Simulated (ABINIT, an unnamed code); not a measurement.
# Tl2Te (Fm-3m): response to strain, field and displacements, part 3 of 3

How stiff is Tl2Te (Fm-3m), and how do its ions respond?

ABINIT 10.8.3; DFT LDA, scalar-relativistic, plane waves, HGH norm-conserving pseudopotentials.

So far. Step 5 (Zone-centre response): The acoustic modes at Γ come out as far as 0.1 cm⁻¹ from zero, where they should vanish, a small numerical error; the Born charges miss their sum rule by 0.14 e, too much: mesh or cutoff is short for the field response. Step 6 (Zone-centre analysis): Before neutrality was imposed the Born charges missed it by 0.14 e, so ε₀, the LO modes and the intensities above are not converged in mesh or cutoff.

The structure was built from a prototype and need not be the compound's stable phase.

**8. Finite strains in the unnamed code**

Finite strains of the cell give the same constants by another road.

This step: DFT LDA, scalar-relativistic, plane waves, PseudoDojo norm-conserving pseudopotentials (unnamed code).

Input file input.yaml:

```yaml
crystal:
  lattice:
    - [0.0, 3.7074872191, 3.7074872191]
    - [3.7074872191, 0.0, 3.7074872191]
    - [3.7074872191, 3.7074872191, 0.0]
  atoms:
    - { symbol: Te, position: [0.0, 0.0, 0.0] }
    - { symbol: Tl, position: [0.25, 0.25, 0.25] }
    - { symbol: Tl, position: [0.75, 0.75, 0.75] }
kpoints:
  mp_grid: { grid: [8, 8, 8] }
hamiltonian:
  xc: lda
  pseudopotentials: { kind: nc, accuracy: standard }
scf:
  occupations: { method: fixed }
output:
  forces: true
  stress: true
  eigenvalues: true
elastic:
  mode: relaxed_ion
```

Command:

```sh
$ dft run input.yaml --threads 4 --pin off --max-ram 8192MiB --backend cpu --events-out ev --progress --plain --runs-dir out
```

The log of the run:

```text
Engine: dft, x86_64-unknown-linux-gnu
Pseudopotentials: kind: nc
Pseudopotential: Te, nc, valence charge 16, recommended cutoff 1120 eV (normal), Te.nc.paw (PseudoDojo's, or run here from an input of PseudoDojo's; its table is named by hamiltonian.pseudopotentials.accuracy)
Pseudopotential: Tl, nc, valence charge 13, recommended cutoff 843.552974 eV (normal), Tl.nc.paw (PseudoDojo's, or run here from an input of PseudoDojo's; its table is named by hamiltonian.pseudopotentials.accuracy)
Functional definition: SPW92
  exchange = slater_x
  correlation = pw_c
Crystal: 3 atoms, lattice volume = 101.922 Å³
Basis set: ecut = 1120 eV, 8657 PW (Γ)
Bands: 26, of which v1, the nominal top of the filled ones, is band 21 counted from 1 (20 counted from 0)
Symmetry: 48 space group operations
Space group: Fm-3m (ITA 225), of the structure as read, at distance tolerance 4.7e-5 Å
k-points: 29 of 512
Non-local potential: Te, projectors of the file, l = 0: 3, l = 1: 2, l = 2: 2, l = 3: 2
Non-local potential: Tl, projectors of the file, l = 0: 2, l = 1: 2, l = 2: 2
Initial density: superposition of atomic densities (chi_scale 0.1, normalization cell, long waves kept (reshape's long-wave potential 0.00 eV rms))
Initial wavefunctions: pseudopotential atomic-orbital guess
Functional: x = slater, c = lda
SCF iter   1: F=—  HF=-6147.937201 eV  |F-HF|=—  |Δ(HF+E_count)|=         —  Δρ=1.90e-2  dr2=6.70e-1  ethr=3.10e-3  ⟨swp⟩=5.0  Hψ=2634  notcnv=0  defer=79
preconditioner: auto → none  [insulator: Δε(μ)=0.010 eV  Ē_g=12.135 eV  n_scr=14 (ndim 8)  ℏωp=20.8 eV  f_vac=0.059  ε∞_Penn≈3.9]
SCF iter   2: F=—  HF=-6147.720295 eV  |F-HF|=—  |Δ(HF+E_count)|=   2.17e-1  Δρ=6.44e-3  dr2=1.15e-1  ethr=1.60e-3  ⟨swp⟩=3.0  Hψ=2005  notcnv=0  defer=81
SCF iter   3: F=—  HF=-6147.687500 eV  |F-HF|=—  |Δ(HF+E_count)|=   3.28e-2  Δρ=2.80e-3  dr2=8.83e-3  ethr=2.73e-4  ⟨swp⟩=3.0  Hψ=996  notcnv=0  defer=82
SCF iter   4: F=—  HF=-6147.684433 eV  |F-HF|=—  |Δ(HF+E_count)|=   3.07e-3  Δρ=4.14e-4  dr2=1.39e-4  ethr=2.10e-5  ⟨swp⟩=2.0  Hψ=1310  notcnv=0  defer=83
SCF iter   5: F=—  HF=-6147.684452 eV  |F-HF|=—  |Δ(HF+E_count)|=   1.96e-5  Δρ=1.39e-4  dr2=8.84e-6  ethr=3.31e-7  ⟨swp⟩=2.4  Hψ=1251  notcnv=0  defer=82
SCF iter   6: F=—  HF=-6147.684467 eV  |F-HF|=—  |Δ(HF+E_count)|=   1.49e-5  Δρ=1.67e-5  dr2=1.46e-7  ethr=2.10e-8  ⟨swp⟩=2.1  Hψ=1303  notcnv=0  defer=74
SCF iter   7: F=—  HF=-6147.684681 eV  |F-HF|=—  |Δ(HF+E_count)|=   2.13e-4  Δρ=3.78e-6  dr2=2.98e-9  ethr=3.48e-10  ⟨swp⟩=2.0  Hψ=1128  notcnv=0  defer=61
SCF iter   8: F=—  HF=-6147.684681 eV  |F-HF|=—  |Δ(HF+E_count)|=  2.95e-10  Δρ=7.72e-7  dr2=3.87e-10  ethr=7.10e-12  ⟨swp⟩=2.1  Hψ=1337  notcnv=0  defer=61
SCF iter   9: F=—  HF=-6147.684681 eV  |F-HF|=—  |Δ(HF+E_count)|=  1.89e-10  Δρ=8.87e-8  dr2=6.84e-12  ethr=9.21e-13 (applied; sched 1.00e-12)  ⟨swp⟩=2.1  Hψ=1327  notcnv=0  defer=61
SCF iter  10: F=-6147.684681 eV  HF=-6147.684681 eV  |F-HF|=1.82e-12  |Δ(HF+E_count)|=    0.00e0  Δρ=1.56e-8  dr2=6.63e-14  ethr=1.00e-12  ⟨swp⟩=12.5  Hψ=5528  notcnv=0
SCF 1 converged in 10 iterations: F = -6147.684681 eV  dr2 = 6.63e-14
Crystal: 3 atoms, lattice volume = 101.515 Å³
Basis set: ecut = 1120 eV, 8633 PW (Γ)
Symmetry: 16 space group operations
k-points: 59 of 512
Initial density: handed on by an earlier stage of this run
Initial wavefunctions: those handed on with the density
iter 1 solved again at ethr=9.27e-7 eV; its pass at ethr=3.10e-3 eV (dr2=3.90e-4 eV) is discarded
SCF iter   1: F=—  HF=-6147.680350 eV  |F-HF|=—  |Δ(HF+E_count)|=         —  Δρ=1.33e-4  dr2=3.73e-5  ethr=9.27e-7  ⟨swp⟩=3.4  Hψ=7740  notcnv=0  defer=174
preconditioner: auto → none  [insulator: Δε(μ)=0.267 eV  Ē_g=11.938 eV  n_scr=14 (ndim 8)  ℏωp=20.8 eV  f_vac=0.087  ε∞_Penn≈4.0]
SCF iter   2: F=—  HF=-6147.680341 eV  |F-HF|=—  |Δ(HF+E_count)|=   9.00e-6  Δρ=4.71e-5  dr2=4.79e-6  ethr=8.89e-8  ⟨swp⟩=2.0  Hψ=2435  notcnv=0  defer=107
SCF iter   3: F=—  HF=-6147.680335 eV  |F-HF|=—  |Δ(HF+E_count)|=   6.40e-6  Δρ=1.94e-5  dr2=3.16e-7  ethr=1.14e-8  ⟨swp⟩=2.0  Hψ=1810  notcnv=0  defer=65
SCF iter   4: F=—  HF=-6147.680561 eV  |F-HF|=—  |Δ(HF+E_count)|=   2.26e-4  Δρ=4.56e-6  dr2=1.69e-8  ethr=7.52e-10  ⟨swp⟩=2.2  Hψ=2434  notcnv=0  defer=60
SCF iter   5: F=—  HF=-6147.680561 eV  |F-HF|=—  |Δ(HF+E_count)|=   2.05e-9  Δρ=9.37e-7  dr2=4.13e-10  ethr=4.03e-11  ⟨swp⟩=2.3  Hψ=2549  notcnv=0  defer=60
SCF iter   6: F=—  HF=-6147.680561 eV  |F-HF|=—  |Δ(HF+E_count)|=  4.55e-11  Δρ=1.68e-7  dr2=1.95e-11  ethr=9.83e-13 (applied; sched 1.00e-12)  ⟨swp⟩=2.0  Hψ=2714  notcnv=0  defer=60
SCF iter   7: F=—  HF=-6147.680561 eV  |F-HF|=—  |Δ(HF+E_count)|=  9.09e-12  Δρ=3.62e-8  dr2=5.73e-13  ethr=4.64e-14 (applied; sched 1.00e-12)  ⟨swp⟩=2.0  Hψ=2714  notcnv=0  defer=60
SCF iter   8: F=-6147.680561 eV  HF=-6147.680561 eV  |F-HF|=1.82e-12  |Δ(HF+E_count)|=    0.00e0  Δρ=6.37e-9  dr2=2.06e-14  ethr=1.00e-12  ⟨swp⟩=5.2  Hψ=6487  notcnv=0
SCF 2 converged in 8 iterations: F = -6147.680561 eV  dr2 = 2.06e-14
Crystal: 3 atoms, lattice volume = 102.330 Å³
Basis set: ecut = 1120 eV, 8697 PW (Γ)
iter 1 solved again at ethr=2.41e-11 eV; its pass at ethr=3.10e-3 eV (dr2=1.01e-8 eV) is discarded
SCF iter   1: F=—  HF=-6147.688407 eV  |F-HF|=—  |Δ(HF+E_count)|=         —  Δρ=2.05e-6  dr2=6.79e-9  ethr=2.41e-11  ⟨swp⟩=3.9  Hψ=8312  notcnv=0  defer=67
preconditioner: auto → none  [insulator: Δε(μ)=0.309 eV  Ē_g=11.915 eV  n_scr=14 (ndim 8)  ℏωp=20.8 eV  f_vac=0.089  ε∞_Penn≈4.0]
SCF iter   2: F=—  HF=-6147.688407 eV  |F-HF|=—  |Δ(HF+E_count)|=   1.84e-9  Δρ=8.06e-7  dr2=6.78e-10  ethr=1.62e-11  ⟨swp⟩=2.0  Hψ=2373  notcnv=0  defer=67
SCF iter   3: F=—  HF=-6147.688407 eV  |F-HF|=—  |Δ(HF+E_count)|=  1.82e-11  Δρ=2.92e-7  dr2=1.25e-10  ethr=1.61e-12  ⟨swp⟩=2.0  Hψ=2058  notcnv=0  defer=67
SCF iter   4: F=—  HF=-6147.688407 eV  |F-HF|=—  |Δ(HF+E_count)|=  1.27e-11  Δρ=1.05e-7  dr2=1.05e-11  ethr=2.97e-13 (applied; sched 1.00e-12)  ⟨swp⟩=2.0  Hψ=2065  notcnv=0  defer=67
SCF iter   5: F=—  HF=-6147.688407 eV  |F-HF|=—  |Δ(HF+E_count)|=  1.82e-12  Δρ=2.39e-8  dr2=3.34e-13  ethr=2.50e-14 (applied; sched 1.00e-12)  ⟨swp⟩=2.0  Hψ=2100  notcnv=0  defer=67
SCF iter   6: F=-6147.688407 eV  HF=-6147.688407 eV  |F-HF|=1.82e-12  |Δ(HF+E_count)|=    0.00e0  Δρ=3.89e-9  dr2=7.14e-15  ethr=1.00e-12  ⟨swp⟩=5.0  Hψ=6261  notcnv=0
SCF 3 converged in 6 iterations: F = -6147.688407 eV  dr2 = 7.14e-15
Crystal: 3 atoms, lattice volume = 102.126 Å³
SCF iter   1: F=—  HF=-6147.686592 eV  |F-HF|=—  |Δ(HF+E_count)|=         —  Δρ=1.48e-7  dr2=1.01e-12  ethr=1.00e-12  ⟨swp⟩=6.3  Hψ=8615  notcnv=0  defer=83
[...]
relax step   2: F+E_penalty+E_count = -6147.68467867 eV  Δ(F+E_penalty+E_count) = -1.785e-5 eV  max|allowed force component| = 5.955e-7 eV/Å  Δτ_max = 0.0024 Å  (8 SCF iters, accepted)
[...]
relax step   1: F+E_penalty+E_count = -6147.68466081 eV  Δ(F+E_penalty+E_count) = +0.000e0 eV  max|allowed force component| = 7.581e-3 eV/Å  Δτ_max = 0.0000 Å  (10 SCF iters, accepted)
[...]
relax step   2: F+E_penalty+E_count = -6147.68467867 eV  Δ(F+E_penalty+E_count) = -1.785e-5 eV  max|allowed force component| = 9.653e-10 eV/Å  Δτ_max = 0.0024 Å  (8 SCF iters, accepted)
[...]
relax step   1: F+E_penalty+E_count = -6147.68460199 eV  Δ(F+E_penalty+E_count) = +0.000e0 eV  max|allowed force component| = 1.516e-2 eV/Å  Δτ_max = 0.0000 Å  (10 SCF iters, accepted)
iter 1 solved again at ethr=4.38e-9 eV; its pass at ethr=3.10e-3 eV (dr2=1.84e-6 eV) is discarded
SCF iter   1: F=—  HF=-6147.684675 eV  |F-HF|=—  |Δ(HF+E_count)|=         —  Δρ=7.22e-5  dr2=4.73e-6  ethr=4.38e-9  ⟨swp⟩=3.4  Hψ=12138  notcnv=0  defer=281
eigensolver tolerance schedule calibrated: the retry pair's looser diagonalisation under-reported the residual by θ = 0.61 (0.10/decade); ethr = c·dr2/N_el runs at the constant in force after the calibration composes with the one it found (an armed cap, an earlier calibration), c = 9.2e-2
SCF iter   2: F=—  HF=-6147.684674 eV  |F-HF|=—  |Δ(HF+E_count)|=   1.10e-6  Δρ=3.26e-5  dr2=1.13e-6  ethr=4.38e-9  ⟨swp⟩=2.7  Hψ=4847  notcnv=0  defer=281
SCF iter   3: F=—  HF=-6147.684673 eV  |F-HF|=—  |Δ(HF+E_count)|=   2.74e-7  Δρ=1.74e-5  dr2=1.18e-7  ethr=2.47e-9  ⟨swp⟩=2.0  Hψ=3803  notcnv=0  defer=281
SCF iter   4: F=—  HF=-6147.684673 eV  |F-HF|=—  |Δ(HF+E_count)|=   1.40e-8  Δρ=3.47e-6  dr2=4.34e-9  ethr=2.56e-10  ⟨swp⟩=2.4  Hψ=3789  notcnv=0  defer=281
SCF iter   5: F=—  HF=-6147.684673 eV  |F-HF|=—  |Δ(HF+E_count)|=  4.66e-10  Δρ=2.74e-7  dr2=3.78e-11  ethr=9.46e-12  ⟨swp⟩=2.4  Hψ=4036  notcnv=0  defer=281
SCF iter   6: F=—  HF=-6147.684673 eV  |F-HF|=—  |Δ(HF+E_count)|=  9.09e-12  Δρ=6.10e-8  dr2=7.71e-12  ethr=8.25e-14 (applied; sched 1.00e-12)  ⟨swp⟩=2.7  Hψ=4246  notcnv=0  defer=281
SCF iter   7: F=—  HF=-6147.684673 eV  |F-HF|=—  |Δ(HF+E_count)|=    0.00e0  Δρ=2.04e-8  dr2=3.02e-13  ethr=1.68e-14 (applied; sched 1.00e-12)  ⟨swp⟩=2.4  Hψ=3657  notcnv=0  defer=281
SCF iter   8: F=-6147.684673 eV  HF=-6147.684673 eV  |F-HF|=3.64e-12  |Δ(HF+E_count)|=  2.73e-12  Δρ=4.51e-9  dr2=1.04e-14  ethr=1.00e-12  ⟨swp⟩=4.9  Hψ=9712  notcnv=0
SCF 17 converged in 8 iterations: F = -6147.684673 eV  dr2 = 1.04e-14
relax step   2: F+E_penalty+E_count = -6147.68467340 eV  Δ(F+E_penalty+E_count) = -7.141e-5 eV  max|allowed force component| = 8.388e-7 eV/Å  Δτ_max = 0.0047 Å  (8 SCF iters, accepted)
iter 1 solved again at ethr=1.00e-12 eV; its pass at ethr=3.10e-3 eV (dr2=7.14e-12 eV) is discarded
SCF iter   1: F=—  HF=-6147.684673 eV  |F-HF|=—  |Δ(HF+E_count)|=         —  Δρ=4.80e-9  dr2=9.75e-15  ethr=1.00e-12  ⟨swp⟩=2.1  Hψ=10444  notcnv=0  defer=249
SCF iter   2: F=-6147.684673 eV  HF=-6147.684673 eV  |F-HF|=0.00e0  |Δ(HF+E_count)|=    0.00e0  Δρ=2.38e-9  dr2=2.16e-15  ethr=1.00e-12  ⟨swp⟩=5.9  Hψ=10809  notcnv=0
SCF 18 converged in 2 iterations: F = -6147.684673 eV  dr2 = 2.16e-15
SCF converged after 10 iterations
Free energy (F): -6147.684681 eV
Harris-Foulkes:  -6147.684681 eV  (|F-HF|=1.82e-12)
Internal energy: -6147.684681 eV  (E = F + TS)
E sigma→0 (E₀):  -6147.684681 eV
Fermi energy:    8.516917 eV
--- Per-component energies (eV) ---
  E_band       = -299.461882
  E_kinetic    = 3247.121845
  E_local      = -4184.306224  (includes V_loc(G=0)·N_el)
  E_nonlocal   = -1353.392092
  E_hartree    = 1482.496868
  E_xc         = -1689.725606
  E_vxc        = -973.879149  (∫ρ·V_xc dr)
  E_ewald      = -3649.879472
  E_smearing   = -0.000000  (= −TS)
  E_closure    = -0.000000  (closes the sum)
  Σ components = -6147.684681   (vs F -6147.684681, Δ=0.00e0)
--- Forces (eV/Å), atoms counted from 1 ---
  atom   1  Te     0.00000000    -0.00000000    -0.00000000
  atom   2  Tl    -0.00000000     0.00000000     0.00000000
  atom   3  Tl    -0.00000000     0.00000000     0.00000000
  max |Σ_I F_I| component: 7.40e-17 eV/Å
--- Stress (GPa, compression-positive) ---
        1.541087       0.000000      -0.000000
       -0.000000       1.541087      -0.000000
       -0.000000       0.000000       1.541087
  P = ⅓ Tr σ = 1.5411 GPa (15.411 kbar)
--- Band table (eV; the first three rows and the last of 29) ---
  k-point 0: bands = [... 17 lower, 4.6822, 6.4686, 6.4686, 6.4686, 8.8205, 8.8205, 8.8205, 13.0245, ... 1 higher]
  k-point 1: bands = [... 17 lower, 4.3478, 6.3355, 6.3355, 6.5463, 9.0425, 9.0425, 9.6005, 12.5952, ... 1 higher]
  k-point 2: bands = [... 17 lower, 3.6587, 6.0851, 6.0851, 7.1639, 9.4443, 9.4443, 10.6981, 12.4019, ... 1 higher]
  k-point 28: bands = [... 17 lower, 1.7363, 4.5786, 7.4073, 7.4073, 9.2735, 10.2235, 12.8032, 12.8032, ... 1 higher]
--- Elastic constants: 2 strain directions × 4 members + reference (group order 48) ---
  dense FFT box of the reference and of every strained cell: 60×60×60
  strains applied: 11, 23; error gains: componentwise 1.00 (the most a stress slope's error grows in a printed constant), spectral 1.73 (1 for all six strains in a standard setting)
  C = ∂σ_k/∂η_j (tension-positive GPa; Voigt order 11 22 33 23 13 12):
        38.594     33.078     33.078      0.000      0.000      0.000
        33.078     38.594     33.078      0.000      0.000     -0.000
        33.078     33.078     38.594      0.000      0.000      0.000
        -0.000      0.000      0.000      0.574     -0.000     -0.000
         0.000     -0.000     -0.000      0.000      0.574      0.000
        -0.000      0.000     -0.000      0.000     -0.000      0.574
  reference stress σ⁰ (GPa):     -1.541     -1.541     -1.541     -0.000      0.000     -0.000
  C* (energy form; C + prestress term) asymmetry max|C*_kj − C*_jk| = 7.105e-15 GPa — a small one proves nothing (zero by symmetry where the batch's group is 432, −43m or m−3m); a large one is finite-difference/SCF noise where every solve meets its electron count
  moduli (Voigt/Reuss/Hill, GPa): K = 34.92/34.92/34.92   G = 1.45/0.84/1.14   E = 3.40   ν = 0.484
  mechanically stable: yes (min eigenvalue of sym C = 0.57 GPa)
  strain η (Voigt 11):  stress-route row diagonal C_11 = 38.59 GPa, energy-path curvature d²(F+E_count+ΔE)/dδ²/Ω₀ = 38.59 GPa
    cells at ±δ against ±2δ: C31 33.08 and 33.08 GPa, apart by 0.00 % of the column's largest entry
         δ    σ_11 (GPa)             F (eV)   n_scf  n_hpsi   n_pw
    -4.000e-3      -1.6968       -6147.6805607       8   30159   8665   relax 0 steps, max|allowed force component| 2.22e-16 eV/Å
    -2.000e-3      -1.6186       -6147.6826706       3   19732   8682   relax 0 steps, max|allowed force component| 2.13e-16 eV/Å
     2.000e-3      -1.4642       -6147.6865922       3   19447   8728   relax 0 steps, max|allowed force component| 2.22e-16 eV/Å
     4.000e-3      -1.3880       -6147.6884074       6   24437   8743   relax 0 steps, max|allowed force component| 2.22e-16 eV/Å
  strain η (Voigt 23):  stress-route row diagonal C_44 = 0.57 GPa, energy-path curvature d²(F+E_count+ΔE)/dδ²/Ω₀ = 1.34 GPa
    cells at ±δ against ±2δ: C44 0.57 and 0.57 GPa, apart by 0.19 % of the column's largest entry
         δ    σ_23 (GPa)             F (eV)   n_scf  n_hpsi   n_pw
    -4.000e-3      -0.0023       -6147.6846734       2   23318   8701   relax 3 steps, max|allowed force component| 1.05e-7 eV/Å
    -2.000e-3      -0.0011       -6147.6846787       2   23295   8703   relax 2 steps, max|allowed force component| 5.95e-7 eV/Å
     2.000e-3       0.0011       -6147.6846787       2   23321   8703   relax 2 steps, max|allowed force component| 9.65e-10 eV/Å
     4.000e-3       0.0023       -6147.6846734       2   23295   8701   relax 2 steps, max|allowed force component| 8.39e-7 eV/Å
```

Elapsed: 2.3 min, on 4 threads of Intel Xeon at 2.70GHz, shared host; peak memory 1.2 GiB; 8.7 min of CPU time.

Numbers from this step:

```yaml
pressure: 1.541 GPa
gap_on_the_k_mesh: 0.3036 eV
```

The Voigt bulk modulus by finite strains is 34.92 GPa.

**9. The two compared**

The two runs side by side. Further quantities:

```tsv
quantity	ABINIT	unnamed code
C11 (GPa)	29.38	38.59
C12 (GPa)	24.67	33.08
C13 (GPa)	24.67	33.08
C22 (GPa)	29.38	38.59
C23 (GPa)	24.67	33.08
C33 (GPa)	29.38	38.59
C44 (GPa)	0.6	0.57
C55 (GPa)	0.6	0.57
C66 (GPa)	0.6	0.57
```

**10. What came out**

| Item | Value |
| --- | --- |
| space group after relaxation | Fm-3m |
| volume per atom | 34.0 Å³ |
| highest optical zone-centre mode (no LO-TO term) | 84.8 cm⁻¹ |
| lowest optical zone-centre mode | 60.2 cm⁻¹ |
| highest mode moved by the LO-TO term (probably not converged in the k mesh) | 93.4 cm⁻¹ |
| mean high-frequency dielectric constant (probably not converged in the k mesh) | 39.6 |
| largest Born charge in size (third of the trace) (probably not converged in the k mesh) | 3.45 e |
| mean static dielectric constant (probably not converged in the k mesh) | 48.1 |
| imaginary optical modes at the zone centre (no q mesh in this session) | none |

In words: The stiffness from the strain response is not confirmed: its largest constant differs from that of finite strains by 31 % of its own size. The two runs use different potentials, and the cell was relaxed for the first set alone: the unnamed code finds it at 1.5 GPa, which shifts its constants. By finite strains the bulk modulus in this cell is 34.92 GPa. At the LDA level the optical modes of Tl2Te (Fm-3m) at the zone centre (no LO-TO term) run from 60 to 85 cm⁻¹. Along the directions run, the highest mode that the macroscopic field moves lies at 93 cm⁻¹. Lattice motion raises the mean dielectric constant from 39.62 to 48.07. The Born charges miss their sum rule by 0.14 e, a sign that the k mesh or the cutoff is short for the field response. ε∞, the Born charges and what follows from them are probably not converged in the k mesh. These are harmonic frequencies at zero temperature: anharmonic shifts and linewidths and thermal expansion are left out. Spin-orbit coupling is left out, which can matter for the heavy elements here. The HGH files keep few electrons and have no core correction, which is cheap but rough for Tl. The structure is a hypothetical one, built on a prototype.

[Host names and launcher messages were left out of these logs when they were recorded.]

[Logs are printed without paths, hosts, clocks, repeated set-up lines and the standing remarks that a program may print on its own settings, such as how far it seeks lower states.]

[Hosts, paths, dates, database ids (printed as entryN), source tags and the programs' standing remarks are cut or masked in the printed files.]
